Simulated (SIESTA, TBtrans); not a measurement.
# Green-function transport: benzoquinonedithiolate between adatoms on two Pt(111) faces, 3 x 3 cell

Aim: how much does the transmission of benzoquinonedithiolate between adatoms on two Pt(111) faces, 3 x 3 cell hang on the level of theory, and what does each level cost? The current runs along the third cell vector; the first and last atoms are layers of the leads.

Main program and level: SIESTA 5.4.2 and TBtrans 5.4.2; PBE, numerical atomic orbitals (DZP), PseudoDojo norm-conserving files converted to PSML; other levels are named step by step, in the first sound run; inputs show where later runs differ.

### 1. Starting point

The cell holds 86 atoms: 74 Pt, 2 S, 2 H, 6 C and 2 O. Its edges and angles: a = 8.422 Å, b = 8.422 Å, c = 30.261 Å, α = 90.0°, β = 90.0°, γ = 60.0°. Regions: left electrode layer, 27 atoms (27 Pt); scattering region, 32 atoms (20 Pt, 2 S, 2 H, 6 C and 2 O); right electrode layer, 27 atoms (27 Pt). The structure's axis is c.

Coordinates:

```cif
data_structure
_symmetry_space_group_name_H-M 'P 1'
_symmetry_Int_Tables_number 1
_cell_length_a 8.4216
_cell_length_b 8.4216
_cell_length_c 30.2615
_cell_angle_alpha 90.000
_cell_angle_beta 90.000
_cell_angle_gamma 60.000
_cell_volume 1858.72
loop_
_atom_site_label
_atom_site_type_symbol
_atom_site_fract_x
_atom_site_fract_y
_atom_site_fract_z
_atom_site_occupancy
Pt1 Pt 0.00000 0.00000 0.03787 1
Pt2 Pt 0.00000 0.33333 0.03787 1
Pt3 Pt 0.00000 0.66667 0.03787 1
Pt4 Pt 0.33333 0.00000 0.03787 1
Pt5 Pt 0.33333 0.33333 0.03787 1
Pt6 Pt 0.33333 0.66667 0.03787 1
Pt7 Pt 0.66667 0.00000 0.03787 1
Pt8 Pt 0.66667 0.33333 0.03787 1
Pt9 Pt 0.66667 0.66667 0.03787 1
Pt10 Pt 0.11111 0.11111 0.11361 1
Pt11 Pt 0.11111 0.44444 0.11361 1
Pt12 Pt 0.11111 0.77778 0.11361 1
Pt13 Pt 0.44444 0.11111 0.11361 1
Pt14 Pt 0.44444 0.44444 0.11361 1
Pt15 Pt 0.44444 0.77778 0.11361 1
Pt16 Pt 0.77778 0.11111 0.11361 1
Pt17 Pt 0.77778 0.44444 0.11361 1
Pt18 Pt 0.77778 0.77778 0.11361 1
Pt19 Pt 0.22222 0.22222 0.18936 1
Pt20 Pt 0.22222 0.55556 0.18936 1
Pt21 Pt 0.22222 0.88889 0.18936 1
Pt22 Pt 0.55556 0.22222 0.18936 1
Pt23 Pt 0.55556 0.55556 0.18936 1
Pt24 Pt 0.55556 0.88889 0.18936 1
Pt25 Pt 0.88889 0.22222 0.18936 1
Pt26 Pt 0.88889 0.55556 0.18936 1
Pt27 Pt 0.88889 0.88889 0.18936 1
Pt28 Pt 0.33333 0.33333 0.25752 1
S29 S 0.25755 0.25754 0.32605 1
H30 H 0.44303 0.44303 0.36047 1
C31 C 0.30216 0.30216 0.37912 1
C32 C 0.39241 0.39241 0.38671 1
O33 O 0.15233 0.15233 0.41209 1
C34 C 0.23581 0.23580 0.41665 1
C35 C 0.43086 0.43086 0.43187 1
O36 O 0.51433 0.51434 0.43642 1
C37 C 0.27426 0.27426 0.46181 1
C38 C 0.36450 0.36450 0.46940 1
H39 H 0.22364 0.22363 0.48804 1
S40 S 0.40912 0.40912 0.52246 1
Pt41 Pt 0.33333 0.33333 0.59099 1
Pt42 Pt 0.11111 0.11111 0.65916 1
Pt43 Pt 0.11111 0.44444 0.65916 1
Pt44 Pt 0.11111 0.77778 0.65916 1
Pt45 Pt 0.44444 0.11111 0.65916 1
Pt46 Pt 0.44444 0.44444 0.65916 1
Pt47 Pt 0.44444 0.77778 0.65916 1
Pt48 Pt 0.77778 0.11111 0.65916 1
Pt49 Pt 0.77778 0.44444 0.65916 1
Pt50 Pt 0.77778 0.77778 0.65916 1
Pt51 Pt 0.22222 0.22222 0.73490 1
Pt52 Pt 0.22222 0.55556 0.73490 1
Pt53 Pt 0.22222 0.88889 0.73490 1
Pt54 Pt 0.55556 0.22222 0.73490 1
Pt55 Pt 0.55556 0.55556 0.73490 1
Pt56 Pt 0.55556 0.88889 0.73490 1
Pt57 Pt 0.88889 0.22222 0.73490 1
Pt58 Pt 0.88889 0.55556 0.73490 1
Pt59 Pt 0.88889 0.88889 0.73490 1
Pt60 Pt 0.00000 0.00000 0.81064 1
Pt61 Pt 0.00000 0.33333 0.81064 1
Pt62 Pt 0.00000 0.66667 0.81064 1
Pt63 Pt 0.33333 0.00000 0.81064 1
Pt64 Pt 0.33333 0.33333 0.81064 1
Pt65 Pt 0.33333 0.66667 0.81064 1
Pt66 Pt 0.66667 0.00000 0.81064 1
Pt67 Pt 0.66667 0.33333 0.81064 1
Pt68 Pt 0.66667 0.66667 0.81064 1
Pt69 Pt 0.11111 0.11111 0.88639 1
Pt70 Pt 0.11111 0.44444 0.88639 1
Pt71 Pt 0.11111 0.77778 0.88639 1
Pt72 Pt 0.44444 0.11111 0.88639 1
Pt73 Pt 0.44444 0.44444 0.88639 1
Pt74 Pt 0.44444 0.77778 0.88639 1
Pt75 Pt 0.77778 0.11111 0.88639 1
Pt76 Pt 0.77778 0.44444 0.88639 1
Pt77 Pt 0.77778 0.77778 0.88639 1
Pt78 Pt 0.22222 0.22222 0.96213 1
Pt79 Pt 0.22222 0.55556 0.96213 1
Pt80 Pt 0.22222 0.88889 0.96213 1
Pt81 Pt 0.55556 0.22222 0.96213 1
Pt82 Pt 0.55556 0.55556 0.96213 1
Pt83 Pt 0.55556 0.88889 0.96213 1
Pt84 Pt 0.88889 0.22222 0.96213 1
Pt85 Pt 0.88889 0.55556 0.96213 1
Pt86 Pt 0.88889 0.88889 0.96213 1
```

### 2. The electrode

The half-infinite leads enter through self-energies, which come from the Hamiltonian of one bulk principal layer. This run also gives the lead's Fermi level, to which the junction is matched.

ELEC.fdf

```
SystemLabel ELEC
NumberOfAtoms 27
NumberOfSpecies 5
%block ChemicalSpeciesLabel
  1 78 Pt
  2 16 S
  3 1 H
  4 6 C
  5 8 O
%endblock ChemicalSpeciesLabel
LatticeConstant 1.0 Ang
%block LatticeVectors
  8.421642 0.000000 0.000000
  4.210821 7.293356 0.000000
  0.000000 0.000000 6.876242
%endblock LatticeVectors
AtomicCoordinatesFormat Ang
%block AtomicCoordinatesAndAtomicSpecies
  0.000000 0.000000 1.146040 1
  1.403607 2.431119 1.146040 1
  2.807214 4.862237 1.146040 1
  2.807214 0.000000 1.146040 1
  4.210821 2.431119 1.146040 1
  5.614428 4.862237 1.146040 1
  5.614428 0.000000 1.146040 1
  7.018035 2.431119 1.146040 1
  8.421642 4.862237 1.146040 1
  1.403607 0.810373 3.438121 1
  2.807214 3.241491 3.438121 1
  4.210821 5.672610 3.438121 1
  4.210821 0.810373 3.438121 1
  5.614428 3.241491 3.438121 1
  7.018035 5.672610 3.438121 1
  7.018035 0.810373 3.438121 1
  8.421642 3.241491 3.438121 1
  9.825249 5.672610 3.438121 1
  2.807214 1.620746 5.730201 1
  4.210821 4.051864 5.730201 1
  5.614428 6.482983 5.730201 1
  5.614428 1.620746 5.730201 1
  7.018035 4.051864 5.730201 1
  8.421642 6.482983 5.730201 1
  8.421642 1.620746 5.730201 1
  9.825249 4.051864 5.730201 1
  11.228856 6.482983 5.730201 1
%endblock AtomicCoordinatesAndAtomicSpecies
XC.Functional GGA
XC.Authors PBE
PAO.BasisSize DZP
PAO.EnergyShift 0.01 Ry
PAO.SplitNorm 0.15
Mesh.Cutoff 300 Ry
ElectronicTemperature 300 K
Spin non-polarized
MaxSCFIterations 200
SCF.MustConverge true
SCF.DM.Tolerance 0.0001
SCF.H.Tolerance 0.001 eV
SCF.Mixer.Method Pulay
SCF.Mixer.Weight 0.05
SCF.Mixer.History 10
WriteMullikenPop 1
%block kgrid.MonkhorstPack
  4 0 0 0.0
  0 4 0 0.0
  0 0 14 0.0
%endblock kgrid.MonkhorstPack
Diag.ParallelOverK true
TS.HS.Save true
TS.DE.Save true
```

Command:

```console
OMP_NUM_THREADS=1 mpirun -n 4 siesta ELEC.fdf > dzp.lead.out
```

Output:

```text
[set-up: chosen lines alone; mixer, timer, moment and ruler lines and repeats of a warning are left out throughout]
                           *  WELCOME TO SIESTA  *
reinit: Reading from file ELEC.fdf
reinit: System Label: ELEC
Semicore shell(s) with  8 electrons included in the valence for Pt
%block PAO.Basis                 # Define Basis set
# WARNING: This information might be incomplete!
Pt                    5                    # Species label, number of l-shells
 n=5   0   1                         # n, l, Nzeta
   2.496
   1.000
 n=6   0   2                         # n, l, Nzeta
   6.393      4.658
   1.000      1.000
 n=5   1   1                         # n, l, Nzeta
   2.949
   1.000
 n=6   1   1                         # n, l, Nzeta
   6.393
   1.000
 n=5   2   2                         # n, l, Nzeta
   4.859      3.270
   1.000      1.000
S                     2                    # Species label, number of l-shells
 n=3   0   2                         # n, l, Nzeta
   4.449      3.085
   1.000      1.000
 n=3   1   2 P   1                   # n, l, Nzeta, Polarization, NzetaPol
   5.501      3.851
   1.000      1.000
H                     1                    # Species label, number of l-shells
 n=1   0   2 P   1                   # n, l, Nzeta, Polarization, NzetaPol
   5.233      3.529
   1.000      1.000
C                     2                    # Species label, number of l-shells
 n=2   0   2                         # n, l, Nzeta
   4.484      3.048
   1.000      1.000
 n=2   1   2 P   1                   # n, l, Nzeta, Polarization, NzetaPol
   5.436      3.692
   1.000      1.000
O                     2                    # Species label, number of l-shells
 n=2   0   2                         # n, l, Nzeta
   3.532      2.299
   1.000      1.000
 n=2   1   2 P   1                   # n, l, Nzeta, Polarization, NzetaPol
   4.300      2.782
   1.000      1.000
%endblock PAO.Basis
siesta: System type = bulk
initatomlists: Number of atoms, orbitals, and projectors:     27   513   864
redata: Spin configuration                          = none
redata: Mesh Cutoff                                 =   300.0000 Ry
redata: Max. number of SCF Iter                     =      200
Total number of electrons:   486.000000
siesta: k-grid: Number of k-points = 124
Attempting to read DM from file... Failed...
InitMesh: MESH = 80 x 80 x 72 = 460800
InitMesh: Mesh cutoff (required, used) =   300.000   303.015 Ry
[...]
iscf     Eharris(eV)        E_KS(eV)     FreeEng(eV)     dDmax    Ef(eV) dHmax(eV)
   scf:    1   -95753.290365   -95857.351664   -95857.455652  1.026063  0.475483  9.476806
   scf:    2   -95880.637842   -95869.166057   -95869.271531  0.077716  0.221653  8.496617
   scf:    3   -95938.703572   -95917.124753   -95917.252574  0.588331 -2.032562  0.092251
   scf:    4   -95917.148634   -95917.146666   -95917.274550  0.012702 -1.979829  0.131733
   scf:    5   -95917.154271   -95917.150790   -95917.279601  0.008617 -2.036327  0.030680
   scf:    6   -95917.150903   -95917.150858   -95917.279783  0.001347 -2.045029  0.013413
   scf:    7   -95917.150854   -95917.150856   -95917.279800  0.000235 -2.046617  0.009054
   scf:    8   -95917.150862   -95917.150859   -95917.279804  0.000056 -2.046877  0.008787
   scf:    9   -95917.150798   -95917.150832   -95917.279823  0.000596 -2.051331  0.001324
   scf:   10   -95917.150828   -95917.150830   -95917.279822  0.000062 -2.051872  0.000628
SCF Convergence by DM+H criterion
max |DM_out - DM_in|         :     0.0000622910
max |H_out - H_in|      (eV) :     0.0006283840
SCF cycle converged after 10 iterations
[...]
siesta: E_KS(eV) =           -95917.1508
[...]
Max    0.012779    constrained
[...]
siesta: Final energy (eV):
siesta:  Band Struct. =  -15766.396067
siesta:       Kinetic =   27343.447170
siesta:       Hartree =   14362.940932
siesta:         Edftu =       0.000000
siesta:       Eso     =       0.000000
siesta:    Ext. field =       0.000000
siesta:         Exch. =  -16389.213522
siesta:         Corr. =   -1059.550939
siesta:     Bulk bias =       0.000000
siesta:   Exch.-corr. =  -17448.764461
siesta:  Ion-electron =  -59327.868801
siesta:       Ion-ion =  -60846.905670
siesta:       Ekinion =       0.000000
siesta: D3 dispersion =       0.000000
siesta:         Total =  -95917.150830
siesta:         Fermi =      -2.051872
[...]
WARNING: BASIS_ENTHALPY and BASIS_HARRIS_ENTHALPY files are deprecated. They will be removed in future releases.
[...]
Mulliken Atomic Populations:
Atom #   charge [q] valence [e]  Species
     1     0.000399   17.999601  Pt
     2    -0.000137   18.000137  Pt
     3    -0.000137   18.000137  Pt
     4    -0.000137   18.000137  Pt
     5     0.000231   17.999769  Pt
     6    -0.000137   18.000137  Pt
     7    -0.000137   18.000137  Pt
     8    -0.000137   18.000137  Pt
     9     0.000232   17.999768  Pt
    10     0.000032   17.999968  Pt
    11    -0.000040   18.000040  Pt
    12     0.000033   17.999967  Pt
    13    -0.000039   18.000039  Pt
    14    -0.000040   18.000040  Pt
    15     0.000000   18.000000  Pt
    16     0.000032   17.999968  Pt
    17     0.000000   18.000000  Pt
    18     0.000000   18.000000  Pt
    19     0.000000   18.000000  Pt
    20     0.000000   18.000000  Pt
    21     0.000032   17.999968  Pt
    22     0.000000   18.000000  Pt
    23    -0.000040   18.000040  Pt
    24    -0.000040   18.000040  Pt
    25     0.000032   17.999968  Pt
    26    -0.000040   18.000040  Pt
    27     0.000032   17.999968  Pt
--------------------
 Total    -0.000000
[...]
Job completed
Job completed
```

It took 3 min on 4 MPI ranks of Arm Neoverse V1, shared host; peak memory 1.2 GiB.

Numbers from this step:

```yaml
free_energy: -95917.2798 eV
fermi_energy: -2.052 eV
orbitals: 513
largest_coupling_past_the_next_principal_layer: 0 eV
```

SIESTA lists orbital radii in bohr. The longest on the lead's atoms, 6.39 bohr, is 3.38 Å, so two such orbitals overlap up to 6.77 Å; the nearest atoms of layers two apart are 9.31 Å apart. The projectors of the pseudopotentials let the Hamiltonian reach a little farther than the overlap.

A principal layer may touch only the next one. The stored Hamiltonian has no element past the next layer.

[end of part 1 of 3]

[Logs are printed without paths, hosts, clocks, repeated set-up lines and the standing remarks that a program may print on its own settings, such as how far it seeks lower states.]

[Hosts, paths, dates, database ids (printed as entryN), source tags and the programs' standing remarks are cut or masked in the printed files.]

[The hand estimate by Mott's formula is printed only where it lies within 25 % of the full integral.]
